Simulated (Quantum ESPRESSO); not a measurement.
# Na3TeBr (invented, antiperovskite type): band edges, effective masses and transport, part 4 of 5

Wanted: the gap, valleys, effective masses and constant-relaxation-time transport of Na3TeBr (invented, antiperovskite type).

Quantum ESPRESSO 7.5; DFT PBE, scalar-relativistic, plane waves, GBRV ultrasoft pseudopotentials.

So far, gap on the ground-state mesh (eV): step 2 (a first look on a coarse mesh) 2.03; step 3 (relaxing cell and atoms, occupations fixed, SCF threshold …) 2.41. The relaxed cell has a = 5.834 Å (conventional setting).

### 5. Band mesh and path

Transport needs the bands over the whole zone. They are solved at fixed density on 8×8×8 points, with empty bands.

nscf.in reads:

```
 &control
  verbosity = 'high'
    calculation='nscf',
    prefix='x',
    outdir='./tmp',
    pseudo_dir='./pseudo',
 /
 &system
  nbnd = 31
    ibrav=0,
    nat=5,
    ntyp=3,
    ecutwfc=45.0,
    ecutrho=270.0,
    occupations='fixed',
 /
 &electrons
  diago_full_acc = .true.
  diago_thr_init = 1.0d-9
    conv_thr=1.0d-12,
    mixing_beta=0.7,
    electron_maxstep=100,
 /
ATOMIC_SPECIES
 Br     79.9040  Br.upf
 Te    127.6000  Te.upf
 Na     22.9898  Na.upf
CELL_PARAMETERS angstrom
     5.833507903    0.000000000    0.000000000
     0.000000000    5.833507903    0.000000000
     0.000000000    0.000000000    5.833507903
ATOMIC_POSITIONS crystal
 Br     0.000000000   0.000000000   0.000000000
 Te     0.500000000   0.500000000   0.500000000
 Na     0.500000000   0.500000000   0.000000000
 Na     0.500000000   0.000000000   0.500000000
 Na     0.000000000   0.500000000   0.500000000
K_POINTS automatic
 8 8 8 0 0 0
```

Started as:

```bash
$ OMP_NUM_THREADS=1 mpirun -n 4 pw.x -nk 4 -in nscf.in > nscf.out
```

What it wrote:

```text
[banner, memory and clock lines left out]
Program PWSCF v.7.5

     Atomic positions and unit cell read from directory:
     ./tmp/x.save/

     Message from routine setup:
     using ibrav=0 with symmetry is DISCOURAGED, use correct ibrav instead

     G-vector sticks info

     bravais-lattice index     =            0
     lattice parameter (alat)  =      11.0237  a.u.
     unit-cell volume          =    1339.6334 (a.u.)^3
     number of atoms/cell      =            5
     number of atomic types    =            3
     number of electrons       =        40.00
     number of Kohn-Sham states=           31
     kinetic-energy cutoff     =      45.0000  Ry
     charge density cutoff     =     270.0000  Ry
     Exchange-correlation=  SLA  PW   PBX  PBC
                           (   1   4   3   4   0   0   0)

     celldm(1)=  11.023732  celldm(2)=   0.000000  celldm(3)=   0.000000
     celldm(4)=   0.000000  celldm(5)=   0.000000  celldm(6)=   0.000000

     crystal axes: (cart. coord. in units of alat)
               a(1) = (   1.000000   0.000000   0.000000 )
               a(2) = (   0.000000   1.000000   0.000000 )
               a(3) = (   0.000000   0.000000   1.000000 )

     reciprocal axes: (cart. coord. in units 2 pi/alat)
               b(1) = (  1.000000  0.000000  0.000000 )
               b(2) = (  0.000000  1.000000  0.000000 )
               b(3) = (  0.000000  0.000000  1.000000 )

     PseudoPot. # 1 for Br read from file:
     ./pseudo/Br.upf
     Pseudo is Ultrasoft + core correction, Zval =  7.0
     Using radial grid of  879 points,  6 beta functions with:
                l(1) =   0
                l(2) =   0
                l(3) =   1
                l(4) =   1
                l(5) =   2
                l(6) =   2
     Q(r) pseudized with  8 coefficients,  rinner =    1.100   1.100   1.100
                                                       1.100   1.100

     PseudoPot. # 2 for Te read from file:
     ./pseudo/Te.upf
     Pseudo is Ultrasoft + core correction, Zval =  6.0
     Using radial grid of  891 points,  5 beta functions with:
                l(1) =   0
                l(2) =   0
                l(3) =   1
                l(4) =   1
                l(5) =   2
     Q(r) pseudized with  6 coefficients,  rinner =    1.800   1.800   1.800
                                                       1.800   1.800

     PseudoPot. # 3 for Na read from file:
     ./pseudo/Na.upf
     Pseudo is Ultrasoft, Zval =  9.0
     Using radial grid of  819 points,  5 beta functions with:
                l(1) =   0
                l(2) =   0
                l(3) =   1
                l(4) =   1
                l(5) =   2
     Q(r) pseudized with  8 coefficients,  rinner =    1.250   1.250   1.250
                                                       1.250   1.250

     atomic species   valence    mass     pseudopotential
     Br                7.00    79.90400     Br( 1.00)
     Te                6.00   127.60000     Te( 1.00)
     Na                9.00    22.98980     Na( 1.00)

     48 Sym. Ops., with inversion, found

   Cartesian axes

     site n.     atom                  positions (alat units)
         1        Br     tau(   1) = (   0.0000000   0.0000000   0.0000000  )
         2        Te     tau(   2) = (   0.5000000   0.5000000   0.5000000  )
         3        Na     tau(   3) = (   0.5000000   0.5000000   0.0000000  )
         4        Na     tau(   4) = (   0.5000000   0.0000000   0.5000000  )
         5        Na     tau(   5) = (   0.0000000   0.5000000   0.5000000  )

   Crystallographic axes

     site n.     atom                  positions (cryst. coord.)
         1        Br     tau(   1) = (  0.0000000  0.0000000  0.0000000  )
         2        Te     tau(   2) = (  0.5000000  0.5000000  0.5000000  )
         3        Na     tau(   3) = (  0.5000000  0.5000000  0.0000000  )
         4        Na     tau(   4) = (  0.5000000  0.0000000  0.5000000  )
         5        Na     tau(   5) = (  0.0000000  0.5000000  0.5000000  )

     number of k points=    35
                       cart. coord. in units 2pi/alat
        k(    1) = (   0.0000000   0.0000000   0.0000000), wk =   0.0039062
        k(    2) = (   0.0000000   0.0000000   0.1250000), wk =   0.0234375
        k(    3) = (   0.0000000   0.0000000   0.2500000), wk =   0.0234375
        k(    4) = (   0.0000000   0.0000000   0.3750000), wk =   0.0234375
        k(    5) = (   0.0000000   0.0000000  -0.5000000), wk =   0.0117188
        k(    6) = (   0.0000000   0.1250000   0.1250000), wk =   0.0468750
        [...]

                       cryst. coord.
        k(    1) = (   0.0000000   0.0000000   0.0000000), wk =   0.0039062
        k(    2) = (   0.0000000   0.0000000   0.1250000), wk =   0.0234375
        k(    3) = (   0.0000000   0.0000000   0.2500000), wk =   0.0234375
        k(    4) = (   0.0000000   0.0000000   0.3750000), wk =   0.0234375
        k(    5) = (   0.0000000   0.0000000  -0.5000000), wk =   0.0117188
        k(    6) = (   0.0000000   0.1250000   0.1250000), wk =   0.0468750
        [...]

     Dense  grid:   100377 G-vectors     FFT dimensions: (  60,  60,  60)

     Smooth grid:    54795 G-vectors     FFT dimensions: (  48,  48,  48)

     Dynamical RAM for                 wfc:       3.23 MB

     Dynamical RAM for     wfc (w. buffer):       3.23 MB

     Dynamical RAM for           str. fact:       4.59 MB

     Dynamical RAM for           local pot:       0.00 MB

     Dynamical RAM for          nlocal pot:       7.29 MB

     Dynamical RAM for                qrad:       3.96 MB

     Dynamical RAM for          rho,v,vnew:       9.54 MB

     Dynamical RAM for           G-vectors:       6.16 MB

     Dynamical RAM for          h,s,v(r/c):       0.18 MB

     Dynamical RAM for          <psi|beta>:       0.03 MB

     Dynamical RAM for                 psi:       6.46 MB

     Dynamical RAM for                hpsi:       6.46 MB

     Dynamical RAM for                spsi:       6.46 MB

     Dynamical RAM for      wfcinit/wfcrot:       6.48 MB

     Dynamical RAM for           addusdens:      73.52 MB

     The potential is recalculated from file :
     ./tmp/x.save/charge-density

     Starting wfcs are   23 randomized atomic wfcs +    8 random wfcs

     Band Structure Calculation
     Davidson diagonalization with overlap

     Computing kpt #:     1  of     9 on this pool

     Computing kpt #:     2  of     9 on this pool

     Computing kpt #:     3  of     9 on this pool

     Computing kpt #:     4  of     9 on this pool

     Computing kpt #:     5  of     9 on this pool

     Computing kpt #:     6  of     9 on this pool

     Computing kpt #:     7  of     9 on this pool

     Computing kpt #:     8  of     9 on this pool

     Computing kpt #:     9  of     9 on this pool

     ethr =  1.00E-09,  avg # of iterations = 35.4

     End of band structure calculation

          k = 0.0000 0.0000 0.0000 (  6859 PWs)   bands (ev):

   -51.0629 -51.0625 -51.0625 -22.9987 -22.9987 -22.9987 -22.9971 -22.9971
   -22.9971 -22.9562 -22.9562 -22.9562 -12.3576  -8.7997  -0.7742  -0.7742
    -0.7742  -0.0487  -0.0487  -0.0487   2.3589   4.4170   4.4170   7.0143
     7.0143   7.0143   7.9654   7.9654   7.9654   8.6232   8.6232

          k = 0.0000 0.0000 0.1250 (  6867 PWs)   bands (ev):

   -51.0629 -51.0625 -51.0625 -22.9987 -22.9987 -22.9987 -22.9971 -22.9971
   -22.9971 -22.9564 -22.9563 -22.9563 -12.3570  -8.7933  -0.8022  -0.7522
    -0.7522  -0.1806  -0.0709  -0.0709   2.5606   4.4840   4.5569   6.7888
     6.7888   7.0650   7.7054   7.7795   7.8988   7.8988   8.9796

          k = 0.0000 0.0000 0.2500 (  6808 PWs)   bands (ev):

   -51.0629 -51.0625 -51.0625 -22.9985 -22.9984 -22.9984 -22.9972 -22.9972
   -22.9971 -22.9568 -22.9563 -22.9563 -12.3557  -8.7776  -0.8618  -0.6916
    -0.6916  -0.4529  -0.1323  -0.1323   3.0444   4.6820   4.8411   6.4501
     6.4501   6.9401   7.2065   7.3216   7.6735   7.6735   9.3712

          k = 0.0000 0.0000 0.3750 (  6848 PWs)   bands (ev):

   -51.0628 -51.0626 -51.0625 -22.9983 -22.9981 -22.9981 -22.9974 -22.9974
   -22.9971 -22.9572 -22.9564 -22.9564 -12.3544  -8.7618  -0.9009  -0.6970
    -0.6123  -0.6123  -0.2128  -0.2128   3.6307   4.8589   4.9928   6.2229
     6.2229   6.2405   7.3919   7.4321   7.4690   7.4690   9.2710

     [... levels at further points cut ...]
          k =-0.5000-0.5000-0.5000 (  6776 PWs)   bands (ev):

   -51.0626 -51.0626 -51.0626 -23.0009 -23.0009 -23.0009 -22.9944 -22.9944
   -22.9944 -22.9703 -22.9509 -22.9509 -12.3482  -8.6601  -0.7526  -0.7526
    -0.7526  -0.7510  -0.7510  -0.7510   4.9669   4.9669   4.9669   6.3839
     6.3839   6.3839   7.1082   7.7947   8.7833   8.7833  10.8493

     highest occupied, lowest unoccupied level (ev):    -0.0487    2.3589

     XML data file, pseudopotentials, collected wavefunctions
```

The job ended after 17 s (4 MPI ranks of Arm Neoverse V2, shared host; peak memory 0.14 GiB).

Numbers from this step:

```
gap on the band mesh : 2.408 eV
```

### 6. Bands along a path

The levels are followed along a path through the zone.

A path through the symmetry points, for the eye.

bands.in, as its differences from nscf.in of step 5:

```diff
@@ -2,3 +2,3 @@
   verbosity = 'high'
-    calculation='nscf',
+    calculation='bands',
     prefix='x',
@@ -37,3 +37,12 @@
  Na     0.000000000   0.500000000   0.500000000
-K_POINTS automatic
- 8 8 8 0 0 0
+K_POINTS crystal
+ 50
+   0.000000000  0.000000000  0.000000000 1
+   0.000000000  0.062500000  0.000000000 1
+   0.000000000  0.125000000  0.000000000 1
+   0.000000000  0.187500000  0.000000000 1
+   0.000000000  0.250000000  0.000000000 1
+   0.000000000  0.312500000  0.000000000 1
+   0.000000000  0.375000000  0.000000000 1
+   0.000000000  0.437500000  0.000000000 1
+      [... 42 more points cut here ...]
```

Started as:

```bash
$ OMP_NUM_THREADS=1 mpirun -n 4 pw.x -nk 4 -in bands.in > bands.out
```

What it wrote:

```text
[banner, memory and clock lines left out]
Program PWSCF v.7.5

     Atomic positions and unit cell read from directory:
     ./tmp/x.save/

     Message from routine setup:
     using ibrav=0 with symmetry is DISCOURAGED, use correct ibrav instead

     G-vector sticks info

     bravais-lattice index     =            0
     lattice parameter (alat)  =      11.0237  a.u.
     unit-cell volume          =    1339.6334 (a.u.)^3
     number of atoms/cell      =            5
     number of atomic types    =            3
     number of electrons       =        40.00
     number of Kohn-Sham states=           31
     kinetic-energy cutoff     =      45.0000  Ry
     charge density cutoff     =     270.0000  Ry
     Exchange-correlation=  SLA  PW   PBX  PBC
                           (   1   4   3   4   0   0   0)

     celldm(1)=  11.023732  celldm(2)=   0.000000  celldm(3)=   0.000000
     celldm(4)=   0.000000  celldm(5)=   0.000000  celldm(6)=   0.000000

     crystal axes: (cart. coord. in units of alat)
               a(1) = (   1.000000   0.000000   0.000000 )
               a(2) = (   0.000000   1.000000   0.000000 )
               a(3) = (   0.000000   0.000000   1.000000 )

     reciprocal axes: (cart. coord. in units 2 pi/alat)
               b(1) = (  1.000000  0.000000  0.000000 )
               b(2) = (  0.000000  1.000000  0.000000 )
               b(3) = (  0.000000  0.000000  1.000000 )

     PseudoPot. # 1 for Br read from file:
     ./pseudo/Br.upf
     Pseudo is Ultrasoft + core correction, Zval =  7.0
     Using radial grid of  879 points,  6 beta functions with:
                l(1) =   0
                l(2) =   0
                l(3) =   1
                l(4) =   1
                l(5) =   2
                l(6) =   2
     Q(r) pseudized with  8 coefficients,  rinner =    1.100   1.100   1.100
                                                       1.100   1.100

     PseudoPot. # 2 for Te read from file:
     ./pseudo/Te.upf
     Pseudo is Ultrasoft + core correction, Zval =  6.0
     Using radial grid of  891 points,  5 beta functions with:
                l(1) =   0
                l(2) =   0
                l(3) =   1
                l(4) =   1
                l(5) =   2
     Q(r) pseudized with  6 coefficients,  rinner =    1.800   1.800   1.800
                                                       1.800   1.800

     PseudoPot. # 3 for Na read from file:
     ./pseudo/Na.upf
     Pseudo is Ultrasoft, Zval =  9.0
     Using radial grid of  819 points,  5 beta functions with:
                l(1) =   0
                l(2) =   0
                l(3) =   1
                l(4) =   1
                l(5) =   2
     Q(r) pseudized with  8 coefficients,  rinner =    1.250   1.250   1.250
                                                       1.250   1.250

     atomic species   valence    mass     pseudopotential
     Br                7.00    79.90400     Br( 1.00)
     Te                6.00   127.60000     Te( 1.00)
     Na                9.00    22.98980     Na( 1.00)

     48 Sym. Ops., with inversion, found

   Cartesian axes

     site n.     atom                  positions (alat units)
         1        Br     tau(   1) = (   0.0000000   0.0000000   0.0000000  )
         2        Te     tau(   2) = (   0.5000000   0.5000000   0.5000000  )
         3        Na     tau(   3) = (   0.5000000   0.5000000   0.0000000  )
         4        Na     tau(   4) = (   0.5000000   0.0000000   0.5000000  )
         5        Na     tau(   5) = (   0.0000000   0.5000000   0.5000000  )

   Crystallographic axes

     site n.     atom                  positions (cryst. coord.)
         1        Br     tau(   1) = (  0.0000000  0.0000000  0.0000000  )
         2        Te     tau(   2) = (  0.5000000  0.5000000  0.5000000  )
         3        Na     tau(   3) = (  0.5000000  0.5000000  0.0000000  )
         4        Na     tau(   4) = (  0.5000000  0.0000000  0.5000000  )
         5        Na     tau(   5) = (  0.0000000  0.5000000  0.5000000  )

     number of k points=    50
                       cart. coord. in units 2pi/alat
        k(    1) = (   0.0000000   0.0000000   0.0000000), wk =   0.0400000
        k(    2) = (   0.0000000   0.0625000   0.0000000), wk =   0.0400000
        k(    3) = (   0.0000000   0.1250000   0.0000000), wk =   0.0400000
        k(    4) = (   0.0000000   0.1875000   0.0000000), wk =   0.0400000
        k(    5) = (   0.0000000   0.2500000   0.0000000), wk =   0.0400000
        k(    6) = (   0.0000000   0.3125000   0.0000000), wk =   0.0400000
        [...]

                       cryst. coord.
        k(    1) = (   0.0000000   0.0000000   0.0000000), wk =   0.0400000
        k(    2) = (   0.0000000   0.0625000   0.0000000), wk =   0.0400000
        k(    3) = (   0.0000000   0.1250000   0.0000000), wk =   0.0400000
        k(    4) = (   0.0000000   0.1875000   0.0000000), wk =   0.0400000
        k(    5) = (   0.0000000   0.2500000   0.0000000), wk =   0.0400000
        k(    6) = (   0.0000000   0.3125000   0.0000000), wk =   0.0400000
        [...]

     Dense  grid:   100377 G-vectors     FFT dimensions: (  60,  60,  60)

     Smooth grid:    54795 G-vectors     FFT dimensions: (  48,  48,  48)

     Dynamical RAM for                 wfc:       3.23 MB

     Dynamical RAM for     wfc (w. buffer):       3.23 MB

     Dynamical RAM for           str. fact:       4.59 MB

     Dynamical RAM for           local pot:       0.00 MB

     Dynamical RAM for          nlocal pot:       7.29 MB

     Dynamical RAM for                qrad:       3.96 MB

     Dynamical RAM for          rho,v,vnew:       9.54 MB

     Dynamical RAM for           G-vectors:       6.16 MB

     Dynamical RAM for          h,s,v(r/c):       0.18 MB

     Dynamical RAM for          <psi|beta>:       0.03 MB

     Dynamical RAM for                 psi:       6.46 MB

     Dynamical RAM for                hpsi:       6.46 MB

     Dynamical RAM for                spsi:       6.46 MB

     Dynamical RAM for      wfcinit/wfcrot:       6.48 MB

     Dynamical RAM for           addusdens:      73.52 MB

     The potential is recalculated from file :
     ./tmp/x.save/charge-density

     Starting wfcs are   23 randomized atomic wfcs +    8 random wfcs

     Band Structure Calculation
     Davidson diagonalization with overlap

     Computing kpt #:     1  of    13 on this pool

     Computing kpt #:     2  of    13 on this pool

     Computing kpt #:     3  of    13 on this pool

     Computing kpt #:     4  of    13 on this pool

     Computing kpt #:     5  of    13 on this pool

     Computing kpt #:     6  of    13 on this pool

     Computing kpt #:     7  of    13 on this pool

     Computing kpt #:     8  of    13 on this pool

     Computing kpt #:     9  of    13 on this pool

     Computing kpt #:    10  of    13 on this pool

     Computing kpt #:    11  of    13 on this pool

     Computing kpt #:    12  of    13 on this pool

     Computing kpt #:    13  of    13 on this pool

     ethr =  1.00E-09,  avg # of iterations = 36.2

     End of band structure calculation

          k = 0.0000 0.0000 0.0000 (  6859 PWs)   bands (ev):

   -51.0629 -51.0625 -51.0625 -22.9987 -22.9987 -22.9987 -22.9971 -22.9971
   -22.9971 -22.9562 -22.9562 -22.9562 -12.3576  -8.7997  -0.7742  -0.7742
    -0.7742  -0.0487  -0.0487  -0.0487   2.3589   4.4170   4.4170   7.0143
     7.0143   7.0143   7.9654   7.9654   7.9654   8.6232   8.6232

          k = 0.0000 0.0625 0.0000 (  6847 PWs)   bands (ev):

   -51.0629 -51.0625 -51.0625 -22.9987 -22.9987 -22.9987 -22.9971 -22.9971
   -22.9971 -22.9563 -22.9562 -22.9562 -12.3574  -8.7980  -0.7816  -0.7686
    -0.7686  -0.0845  -0.0543  -0.0543   2.4121   4.4338   4.4539   6.9458
     6.9458   7.0271   7.8904   7.9558   7.9558   8.2385   8.7147

          k = 0.0000 0.1250 0.0000 (  6867 PWs)   bands (ev):

   -51.0629 -51.0625 -51.0625 -22.9987 -22.9987 -22.9987 -22.9971 -22.9971
   -22.9971 -22.9564 -22.9563 -22.9563 -12.3570  -8.7933  -0.8022  -0.7522
    -0.7522  -0.1806  -0.0709  -0.0709   2.5606   4.4840   4.5569   6.7888
     6.7888   7.0650   7.7054   7.7795   7.8988   7.8988   8.9796

          k = 0.0000 0.1875 0.0000 (  6847 PWs)   bands (ev):

   -51.0629 -51.0625 -51.0625 -22.9986 -22.9986 -22.9986 -22.9971 -22.9971
   -22.9971 -22.9566 -22.9563 -22.9563 -12.3564  -8.7861  -0.8311  -0.7260
    -0.7260  -0.3117  -0.0975  -0.0975   2.7796   4.5671   4.7016   6.6118
     6.6118   7.1261   7.3447   7.4888   7.7947   7.7947   9.1704

     [... levels at further points cut ...]
          k = 0.5000 0.5000 0.0000 (  6872 PWs)   bands (ev):

   -51.0626 -51.0626 -51.0626 -23.0009 -22.9977 -22.9977 -22.9976 -22.9976
   -22.9944 -22.9638 -22.9567 -22.9509 -12.3508  -8.7071  -1.2518  -1.2518
    -0.5398  -0.2132  -0.1852  -0.1852   3.8239   4.2221   5.6956   5.6956
     6.1077   6.1077   8.1096   8.3755   8.3755   8.5093   8.9645

     XML data file, pseudopotentials, collected wavefunctions
```

Run time: 25 s. Hardware: 4 MPI ranks; peak memory 0.14 GiB.

Electronic bands along the path, in eV, zero at the Fermi or highest occupied level of the dense run; v1 is the highest filled band, c1 the lowest empty one:

```csv
point,v4,v3,v2,v1,c1,c2,c3,c4
Γ,-0.73,0.00,0.00,0.00,2.41,4.47,4.47,7.06
halfway,-0.64,-0.40,-0.08,-0.08,3.09,4.73,4.89,6.50
X,-0.52,-0.52,-0.21,-0.21,4.08,4.67,5.30,5.90
halfway,-0.51,-0.29,-0.19,-0.17,4.25,4.25,5.68,5.78
M,-0.49,-0.16,-0.14,-0.14,3.87,4.27,5.74,5.74
halfway,-0.58,-0.46,-0.13,-0.08,3.51,4.79,5.31,5.87
Γ,-0.73,0.00,0.00,0.00,2.41,4.47,4.47,7.06
halfway,-0.86,-0.26,-0.21,-0.21,3.96,5.29,5.29,5.32
R,-0.70,-0.70,-0.70,-0.70,5.02,5.02,5.02,6.43
halfway,-0.61,-0.47,-0.26,-0.15,4.41,4.80,5.17,5.56
X,-0.52,-0.52,-0.21,-0.21,4.08,4.67,5.30,5.90
jump to R,-0.70,-0.70,-0.70,-0.70,5.02,5.02,5.02,6.43
halfway,-0.60,-0.46,-0.31,-0.31,4.35,5.11,5.25,5.25
M,-0.49,-0.16,-0.14,-0.14,3.87,4.27,5.74,5.74
```

On this path the gap is direct, 2.41 eV, with the valence top at Γ and the conduction bottom at Γ.

[end of part 4 of 5]

[Launcher and loader lines and one remark on files are left out of these logs.]

[Logs are printed without paths, hosts, clocks, repeated set-up lines and the standing remarks that a program may print on its own settings, such as how far it seeks lower states.]

[Hosts, paths, dates, database ids (printed as entryN), source tags and the programs' standing remarks are cut or masked in the printed files.]
